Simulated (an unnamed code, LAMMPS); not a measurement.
# A frame of liquid (Cs,K,Li)F from 1400 K, run at 400 K (82 atoms) in motion, part 2 of 2

Aim: follow a frame of liquid (Cs,K,Li)F from 1400 K, run at 400 K (82 atoms) for a short time with forces from DFT, then look at structure and electrons in the last frame.

unnamed code; Kohn-Sham DFT, PBE, PAW (set soft_2), plane waves.

The cell: 15 Cs, 8 K, 18 Li and 41 F. The starting topology of bonds comes from the classical model. The cell was made at 1400 K but the dynamics is set to 400 K: the trajectory isn't one at 1400 K. The ion parameters were fitted for water, not for melts. Sampling is at Γ alone, for a cell whose shortest periodic width is 13 Å.

So far. Step 3 (Dynamics started at 400 K): Over the second half of 124 fs the temperature averages 807 K with swings of 45 K r.m.s. The conserved energy stays within 0.079 meV/atom, peak to peak. From first frame to last F has the largest mean square displacement, 0.64 Å² at the end; the farthest move is 1.37 Å. The mean temperature of 807 K lies well off the 400 K of the input, so the thermostat hasn't yet brought the run to equilibrium. The run spans 0.12 ps, too short for its means to be equilibrium values.

**4. Structure statistics late in the run**

The g(r) is a mean over the second half.

Density 2.45 g/cm³, 26.52 Å³ an atom.

Mean of 14 frames. Pair distribution functions g(r), in bins of 0.2 Å:

```tsv
r (Å)	total	F-F	F-Li	F-Cs	F-K	Li-Li	Li-Cs
1.50	0.05	0.00	0.24	0.00	0.00	0.00	0.00
1.70	1.39	0.00	6.32	0.00	0.00	0.00	0.00
1.90	1.78	0.00	8.10	0.00	0.00	0.00	0.00
2.10	0.67	0.00	3.08	0.00	0.00	0.00	0.00
2.30	0.46	0.00	1.36	0.02	1.44	0.41	0.00
2.50	0.55	0.10	0.42	0.38	2.69	2.02	0.00
2.70	1.06	0.51	0.45	1.80	3.63	2.90	0.00
2.90	1.25	1.66	0.31	2.52	1.94	2.00	0.00
3.10	1.33	1.54	0.36	2.56	1.73	1.71	0.52
3.30	1.18	1.90	0.21	1.61	1.13	1.62	1.11
3.50	0.97	1.44	0.21	1.27	0.67	0.91	1.35
3.70	1.02	1.00	0.47	0.95	0.39	1.25	2.36
3.90	0.93	0.87	0.76	0.60	0.35	0.71	2.00
4.10	0.99	1.00	0.92	0.61	1.05	0.87	1.48
4.30	0.97	0.84	1.29	0.42	0.86	0.67	1.03
4.50	0.99	0.97	1.16	0.54	0.88	0.41	0.81
4.70	1.00	0.72	1.14	0.85	0.99	0.45	1.30
4.90	1.06	0.98	1.26	0.89	1.53	0.61	1.15
5.10	0.99	0.99	1.28	0.91	1.11	0.63	0.81
5.30	1.02	1.04	1.17	0.84	1.40	0.43	0.91
5.50	0.98	1.04	0.93	1.18	1.11	0.73	0.80
5.70	0.99	0.97	1.00	1.15	1.06	0.77	0.60
5.90	0.96	1.02	0.83	1.26	1.01	1.03	0.68
6.10	0.97	0.90	0.89	1.21	0.79	1.13	0.78
6.30	0.99	1.04	0.83	1.17	0.97	0.87	1.00
```

**5. Single point at the last frame**

The last frame is solved once more, with the analyses that the dynamics left out.

Input file input.yaml:

```yaml
crystal:
  lattice:
    - [12.9563, 0.0, 0.0]
    - [0.0, 12.9563, 0.0]
    - [0.0, 0.0, 12.9563]
  atoms:
    - { symbol: Cs, position: [0.31367, 0.96905, 0.40961] }
    - { symbol: Cs, position: [0.44453, 0.89933, 0.09005] }
    - { symbol: Cs, position: [0.65409, 0.71061, 0.27747] }
    - { symbol: Cs, position: [0.10206, 0.86282, 0.80849] }
    - { symbol: Cs, position: [0.64886, 0.73117, 0.96377] }
    - { symbol: Cs, position: [0.23155, 0.68043, 0.22375] }
    - { symbol: Cs, position: [0.89754, 0.44775, 0.63101] }
    - { symbol: Cs, position: [0.35669, 0.26207, 0.71489] }
    - { symbol: Cs, position: [0.99496, 0.1313, 0.69957] }
    - { symbol: Cs, position: [0.85095, 0.50828, 0.92858] }
    - { symbol: Cs, position: [0.81796, 0.14648, 0.99717] }
    - { symbol: Cs, position: [0.40808, 0.55616, 0.86595] }
    - { symbol: Cs, position: [0.78284, 0.79274, 0.64501] }
    - { symbol: Cs, position: [0.09428, 0.97948, 0.10426] }
    - { symbol: Cs, position: [0.35072, 0.25282, 0.12966] }
    - { symbol: K, position: [0.04787, 0.17607, 0.37242] }
    - { symbol: K, position: [0.41739, 0.91488, 0.70139] }
    - { symbol: K, position: [0.59857, 0.36818, 0.51255] }
    - { symbol: K, position: [0.9521, 0.80629, 0.381] }
    - { symbol: K, position: [0.85719, 0.47697, 0.34489] }
    - { symbol: K, position: [0.58508, 0.15519, 0.29076] }
    - { symbol: K, position: [0.47204, 0.69375, 0.55913] }
    - { symbol: K, position: [0.11533, 0.40942, 0.32828] }
    - { symbol: Li, position: [0.78965, 0.9341, 0.18703] }
    - { symbol: Li, position: [0.77032, 0.02731, 0.35853] }
    - { symbol: Li, position: [0.83381, 0.21335, 0.47706] }
    - { symbol: Li, position: [0.19945, 0.42246, 0.59992] }
    - { symbol: Li, position: [0.08255, 0.35514, 0.04985] }
    - { symbol: Li, position: [0.59345, 0.92534, 0.4317] }
    - { symbol: Li, position: [0.40234, 0.51881, 0.37949] }
    - { symbol: Li, position: [0.05686, 0.64595, 0.93113] }
    - { symbol: Li, position: [0.23598, 0.64867, 0.54264] }
    - { symbol: Li, position: [0.64861, 0.12823, 0.59424] }
    - { symbol: Li, position: [0.56103, 0.10373, 0.8585] }
    - { symbol: Li, position: [0.97005, 0.59478, 0.13706] }
    - { symbol: Li, position: [0.08123, 0.89275, 0.55312] }
    - { symbol: Li, position: [0.88729, 0.76119, 0.11389] }
    - { symbol: Li, position: [0.21978, 0.61998, 0.73745] }
    - { symbol: Li, position: [0.33637, 0.28756, 0.41442] }
    - { symbol: Li, position: [0.07096, 0.61095, 0.44698] }
    - { symbol: Li, position: [0.57808, 0.35056, 0.93806] }
    - { symbol: F, position: [0.75858, 0.87146, 0.42082] }
    - { symbol: F, position: [0.93872, 0.87045, 0.18551] }
    - { symbol: F, position: [0.00212, 0.69607, 0.0582] }
    - { symbol: F, position: [0.6314, 0.54078, 0.40326] }
    - { symbol: F, position: [0.4238, 0.32259, 0.88981] }
    - { symbol: F, position: [0.7679, 0.83091, 0.07324] }
    - { symbol: F, position: [0.13048, 0.55262, 0.54791] }
    - { symbol: F, position: [0.78312, 0.23438, 0.59911] }
    - { symbol: F, position: [0.55785, 0.72795, 0.73696] }
    - { symbol: F, position: [0.90217, 0.33114, 0.43044] }
    - { symbol: F, position: [0.99749, 0.47257, 0.09983] }
    - { symbol: F, position: [0.44505, 0.03162, 0.88487] }
    - { symbol: F, position: [0.05637, 0.60356, 0.30013] }
    - { symbol: F, position: [0.19954, 0.97737, 0.58727] }
    - { symbol: F, position: [0.53192, 0.87908, 0.54262] }
    - { symbol: F, position: [0.3882, 0.19853, 0.32928] }
    - { symbol: F, position: [0.52224, 0.93836, 0.32524] }
    - { symbol: F, position: [0.92181, 0.59585, 0.48997] }
    - { symbol: F, position: [0.88633, 0.11059, 0.40113] }
    - { symbol: F, position: [0.11012, 0.30425, 0.65506] }
    - { symbol: F, position: [0.94875, 0.90272, 0.61475] }
    - { symbol: F, position: [0.18147, 0.61011, 0.88048] }
    - { symbol: F, position: [0.76191, 0.05139, 0.22944] }
    - { symbol: F, position: [0.46249, 0.69069, 0.05842] }
    - { symbol: F, position: [0.99427, 0.30442, 0.94951] }
    - { symbol: F, position: [0.28592, 0.71996, 0.66101] }
    - { symbol: F, position: [0.11447, 0.77628, 0.44931] }
    - { symbol: F, position: [0.96616, 0.666, 0.83558] }
    - { symbol: F, position: [0.2642, 0.91855, 0.20342] }
    - { symbol: F, position: [0.99746, 0.00947, 0.90981] }
    - { symbol: F, position: [0.6295, 0.47661, 0.92356] }
    - { symbol: F, position: [0.30523, 0.46191, 0.2672] }
    - { symbol: F, position: [0.12516, 0.26793, 0.17133] }
    - { symbol: F, position: [0.25961, 0.48473, 0.71839] }
    - { symbol: F, position: [0.33453, 0.61874, 0.4254] }
    - { symbol: F, position: [0.56789, 0.09471, 0.69691] }
    - { symbol: F, position: [0.41236, 0.39536, 0.49627] }
    - { symbol: F, position: [0.83582, 0.61001, 0.18132] }
    - { symbol: F, position: [0.61303, 0.19929, 0.96078] }
    - { symbol: F, position: [0.21424, 0.29515, 0.4347] }
    - { symbol: F, position: [0.68459, 0.07523, 0.4512] }
kpoints:
  mp_grid: { grid: [1, 1, 1] }
hamiltonian:
  xc: pbe
scf:
  occupations: { method: fermi_dirac, width: 0.05 }
output:
  forces: true
  stress: true
  populations: true
  dos:
    method: { smearing: { sigma: 0.08 } }
    de: 0.1
    projected: { site_lists: { Cs: [Cs], F: [F], K: [K], Li: [Li] } }
  eigenvalues: true
  write_density: true
  write_potential: true
  volumetric_format: npy
```

On the command line:

```bash
$ dft run input.yaml --threads 4 --pin off --max-ram 8192MiB --backend cpu --events-out ev --progress --plain --runs-dir out
```

Numbers of over 12 decimals in the logs are rounded to 6 here.

Log:

```text
[...]
Crystal: 82 atoms, lattice volume = 2174.918 Å³
Basis set: ecut = 420 eV, 42499 PW (Γ), exchange–correlation on 180×180×180 points (8 copies of the dense FFT grid, shifted against one another)
Bands: 356, of which v1, the nominal top of the filled ones, is band 274 counted from 1 (273 counted from 0)
Symmetry: 1 space group operations
[...]
k-points: 1
[...]
SCF iter   1: F=—  HF=-134289.574882 eV  |F-HF|=—  |Δ(HF+E_count)|=         —  Δρ=1.21e-3  dr2=6.08e-2  ethr=1.77e-3  ⟨swp⟩=6.0  Hψ=1546  notcnv=0  defer=63
[...]
SCF iter   9: F=-134289.570231 eV  HF=-134289.570231 eV  |F-HF|=3.94e-8  |Δ(HF+E_count)|=   2.26e-7  Δρ=1.22e-6  dr2=3.89e-8  ethr=1.82e-11  ⟨swp⟩=17.0  Hψ=3316  notcnv=0
SCF 1 converged in 9 iterations: F = -134289.570231 eV  dr2 = 3.89e-8
[...]
WARN: The input density's exchange-correlation potential varies sharply where the density is thin. Do not read a vacuum level from v_tot or v_xc, or from such a field of the output density. On a cell that repeats whose density bears no net charge and no dipole along the vacuum's axis use v_es (v_loc + v_h of the components); [...]
SCF converged after 9 iterations
Free energy (F): -134289.570231 eV
[...]
Internal energy: -134289.570231 eV  (E = F + TS)
E sigma→0 (E₀):  -134289.570231 eV
Fermi energy:    1.928011 eV
[...]
--- Forces (eV/Å), atoms counted from 1 ---
  atom   1  Cs     0.28020095     0.00481879    -0.23021268
  atom   2  Cs    -0.12948606     0.20460894     0.03937772
  atom   3  Cs     0.00596805    -0.12914160     0.05100833
  atom   4  Cs    -0.15038411    -0.29838022    -0.18158084
  atom   5  Cs    -0.84900880    -0.97115489    -1.21803659
  atom   6  Cs     0.36178790    -0.05209582    -0.21097523
  atom   7  Cs     0.61362182    -0.17909803     0.12390678
  atom   8  Cs    -0.48732923    -0.13265892    -0.24238186
  atom   9  Cs     0.10254253     0.15697499     0.15310202
  atom  10  Cs     0.20368177    -0.46401341     0.36209699
  atom  11  Cs     0.73755621     0.06950553     0.00187972
  atom  12  Cs     0.17518057     0.06341005     0.33620153
  atom  13  Cs    -0.51044107    -0.21844084    -0.14221901
  atom  14  Cs    -0.13301322     0.39385812    -0.22364763
[...]
atom  81  F     -1.38938612    -0.27741882     0.60454649
  atom  82  F     -1.25219423     0.87148762     0.60612145
  max |Σ_I F_I| component: 1.08e-4 eV/Å
--- Stress (GPa, compression-positive) ---
       -0.713831      -0.224239       0.319694
       -0.224239      -0.914967      -0.040585
        0.319696      -0.040584      -0.539974
  P = ⅓ Tr σ = -0.7229 GPa (-7.229 kbar)
--- Band table (eV) ---
[...]
--- Löwdin populations: 82 sites ---
  site symbol       q [e]
     0     Cs      8.0580
     1     Cs      8.0770
     2     Cs      8.0466
[...]
81      F      7.7523
  spilling = 0.006401 (of n_electrons = 548.000000)
```

The job ended after 9.9 s (4 threads of AMD EPYC 9R45, shared host; peak memory 2.6 GiB; 37 s of CPU time).

The program notes that the exchange-correlation potential is rough where the density is thin.

Read from the output:

- free energy: -134289.5702 eV
- free energy per atom: -1637.6777 eV/atom
- SCF cycles: 9
- pressure: -0.7229 GPa
- r.m.s. force component: 0.5057 eV/Å
- longest force: 1.779 eV/Å
- Fermi energy: 1.928 eV
- gap (highest filled to lowest empty level): 3.27 eV
- spilling of the projection: 0.006401

Length of the force by element:

```tsv
element	coordination	atoms	mean length of the force (eV/Å)	spread	least	most
Cs	all	15	0.552	0.369	0.139	1.77
F	all	41	0.750	0.404	0.105	1.64
K	all	8	0.802	0.390	0.360	1.63
Li	all	18	0.961	0.445	0.132	1.78
```

Löwdin charges by element (they lack the spilled electrons, 0.043 e an atom on average):

```tsv
element	coordination	atoms	mean charge (e)	spread	least	most
Cs	all	15	0.942	0.0106	0.923	0.961
F	all	41	-0.779	0.0108	-0.802	-0.752
K	all	8	0.862	0.0112	0.850	0.885
Li	all	18	0.800	0.012	0.787	0.828
```

Density of states as counts of states in windows of 1 eV (from the Fermi level), total and the larger projections:

```tsv
from (eV)	to (eV)	total	F p	Cs p	Cs s	K p
-14	-13	13.4	0.1	0.0	0.0	13.2
-13	-12	22.6	0.2	0.0	0.0	22.3
-12	-9	0.0	0.0	0.0	0.0	0.0
-9	-8	42.9	1.1	41.3	0.2	0.0
-8	-7	47.1	1.5	45.1	0.2	0.0
-7	-6	0.0	0.0	0.0	0.0	0.0
-6	-5	0.1	0.1	0.0	0.0	0.0
-5	-4	32.6	31.0	0.3	0.1	0.0
-4	-3	96.3	92.3	0.9	0.4	0.2
-3	-2	99.7	95.9	1.4	0.5	0.1
-2	-1	17.2	16.7	0.1	0.1	0.0
-1	1	0.0	0.0	0.0	0.0	0.0
1	2	2.0	0.1	0.0	0.5	0.0
2	3	5.9	0.2	0.1	2.5	0.0
3	4	20.9	0.6	0.2	7.9	0.0
4	5	39.3	0.8	0.2	5.8	0.0
```

The curve was stored every 0.10 eV, coarse against its broadening of 0.08 eV, so these counts are rough.

Between -26 and -14 eV lie 124 more states.

The stored curve holds about 496 of the 548 electrons; the rest, give or take the few that broadening carries across the Fermi level, lie in deeper levels below its range.

The levels nearest the highest filled one (over half full), pooled over k-points and spins:

```tsv
level less the highest filled one (eV)	occupation
-0.339	2
-0.323	2
-0.234	2
-0.134	2
-0.0597	2
0	2
3.27	0
4.11	0
4.23	0
4.53	0
4.69	0
4.74	0
```

Electrostatic potential energy in the bc plane at fractional x = 0.402, with atoms of Cs and K and Li and F within 0.2 Å of it. With pseudopotentials it is smooth inside the atoms' cores, unlike the true potential.

Ten even steps from '0' (-24 eV) to '9' (8 eV), each cell a mean:
```
9999999999999999988777889999998888899
9899999999843799975211368999999999999
5269999999500289861011027899999999999
8789999999854799851011027899999999999
9999998877778999875211258899998888889
8999988621136889988767789999998753347
7899987300003789999998999999998500003
7889887510015789999999999999988500004
8899988765567899999999988888888753357
8999998888889999999999887667888888888
8999999888999877999999876556788999988
8889999989999200399999987777889999888
7889999988888300499889999888899998877
6789999988888988986468999999999988765
6789998678888999850006899999999988765
8899981006999999873137899999999998887
9999982007999999998888999999999999999
9999999889999999999999999999999999999
9999998877778999999999999999999988999
8898887521247899999999999999988776778
8888886200015789999999999999987410136
7888887410026889999999999999985100015
8899888755578899999999999999986300026
8999999888899999999999999999998754568
```
Columns run along b (13.0 Å; values clipped at the 3rd and 97th percentile), rows up along c (13.0 Å). Atoms in or near the plane, at fractional coordinates: Cs at (0.56, 0.87), K at (0.91, 0.70), Li at (0.52, 0.38), F at (0.20, 0.33), F at (0.40, 0.50).

Valence density in the bc plane at fractional x = 0.402, with atoms of Cs and K and Li and F within 0.2 Å of it. It is the smooth field of the valence electrons, not physical close to the nuclei.

Values in units of 1e0 e/Å³, 13 rows by 16 columns, each cell a mean:
```
0.3 0.1 0.0 0.0 0.3 0.8 0.1 0.1 0.4 0.4 0.1 0.0 0.0 0.0 0.0 0.1
1.5 0.4 0.0 0.0 1.4 4.2 0.3 0.4 0.8 0.8 0.4 0.0 0.0 0.0 0.0 0.2
0.1 0.1 0.0 0.2 0.4 0.3 0.1 0.2 0.7 0.7 0.2 0.0 0.0 0.0 0.2 0.1
0.1 0.0 0.1 0.8 1.1 0.5 0.0 0.0 0.0 0.0 0.0 0.0 0.0 0.4 2.9 1.7
0.0 0.0 0.0 0.4 0.6 0.2 0.0 0.0 0.0 0.0 0.0 0.1 0.0 0.2 1.5 0.8
0.0 0.0 0.0 0.0 0.0 0.2 0.6 0.1 0.0 0.0 0.3 0.5 0.1 0.0 0.0 0.0
0.1 0.0 0.0 0.0 0.0 1.1 6.5 0.8 0.0 0.1 0.2 0.1 0.0 0.0 0.0 0.1
0.2 0.0 0.1 0.3 0.1 0.1 0.4 0.3 2.1 0.3 0.3 0.0 0.0 0.0 0.1 0.4
0.1 0.1 1.7 5.6 0.4 0.0 0.0 0.2 1.6 0.1 0.0 0.0 0.0 0.0 0.1 0.2
0.0 0.0 0.3 0.8 0.1 0.0 0.0 0.1 0.0 0.0 0.0 0.0 0.0 0.0 0.0 0.0
0.0 0.0 0.1 0.5 0.6 0.2 0.0 0.0 0.0 0.0 0.0 0.0 0.0 0.1 0.3 0.1
0.1 0.0 0.1 0.8 1.0 0.3 0.0 0.0 0.0 0.0 0.1 0.2 0.1 0.6 1.1 0.7
0.0 0.0 0.0 0.1 0.2 0.1 0.0 0.0 0.0 0.0 0.2 0.4 0.1 0.4 0.7 0.4
```
Columns run along b (13.0 Å), rows up along c (13.0 Å). Atoms in or near the plane, at fractional coordinates: Cs at (0.56, 0.87), K at (0.91, 0.70), Li at (0.52, 0.38), F at (0.20, 0.33), F at (0.40, 0.50).

Mean Löwdin charges: Cs +0.94, F -0.78, K +0.86, Li +0.80 e (they miss 0.64 % of the electrons, so they add up to more than the cell's charge).

A closer look about Li24, which bears the longest force: 12 atoms, nearest first, numbered in the order of the input, with positions taken from that point.

```tsv
atom	x	y	z	distance (Å)	Löwdin charge (e)	Fx	Fy	Fz (eV/Å)
Li24	0.00	0.00	0.00	0.00	0.80	0.88	-1.27	-0.88
F64	-0.36	1.52	0.55	1.66	-0.78	-0.65	0.65	-0.70
F47	-0.28	-1.34	-1.47	2.01	-0.77	0.40	0.96	1.21
F43	1.93	-0.82	-0.02	2.10	-0.77	-0.73	0.22	0.68
Li25	-0.25	1.21	2.22	2.54	0.80	0.89	-0.29	1.32
Li37	1.27	-2.24	-0.95	2.74	0.79	0.11	-0.01	-0.07
F42	-0.40	-0.81	3.03	3.16	-0.76	-0.30	0.12	-0.69
Cs3	-1.76	-2.90	1.17	3.58	0.95	0.01	-0.13	0.05
K19	2.10	-1.66	2.51	3.67	0.85	-0.91	-0.20	-0.38
Cs11	0.37	2.75	-2.46	3.71	0.94	0.74	0.07	0.00
F60	1.25	2.29	2.77	3.81	-0.78	-0.41	-0.49	0.12
F58	-3.46	0.06	1.79	3.90	-0.79	-0.17	0.25	-1.09
```

**6. What came out**

```json
{"mean temperature, second half": "806.7 K", "temperature swing, second half": "44.85 K", "slope of the conserved energy against time, by least squares": "-0.3048 meV/atom/ps", "free energy per atom": "-1637.6777 eV/atom", "pressure": "-0.7229 GPa", "r.m.s. force component": "0.5057 eV/Å", "gap (highest filled to lowest empty level)": "3.27 eV", "wall time of the 2 DFT runs": "6.6 min"}
```

**Reading.** Over the second half of 124 fs the temperature averages 807 K with swings of 45 K r.m.s. The conserved energy stays within 0.079 meV/atom, peak to peak. The mean temperature of 807 K lies well off the 400 K of the input, so the thermostat hasn't yet brought the run to equilibrium. The run spans 0.12 ps, too short for its means to be equilibrium values. The highest filled and lowest empty levels differ by 3.27 eV (at Γ alone); a semilocal functional tends to put such gaps too low. In a disordered cell it changes from sample to sample and from frame to frame.

Caveats: The pressure of a single frame lacks the kinetic term, about 0.42 GPa here.

[Logs are printed without paths, hosts, clocks, repeated set-up lines and the standing remarks that a program may print on its own settings, such as how far it seeks lower states.]

[Hosts, paths, dates, database ids (printed as entryN), source tags and the programs' standing remarks are cut or masked in the printed files.]
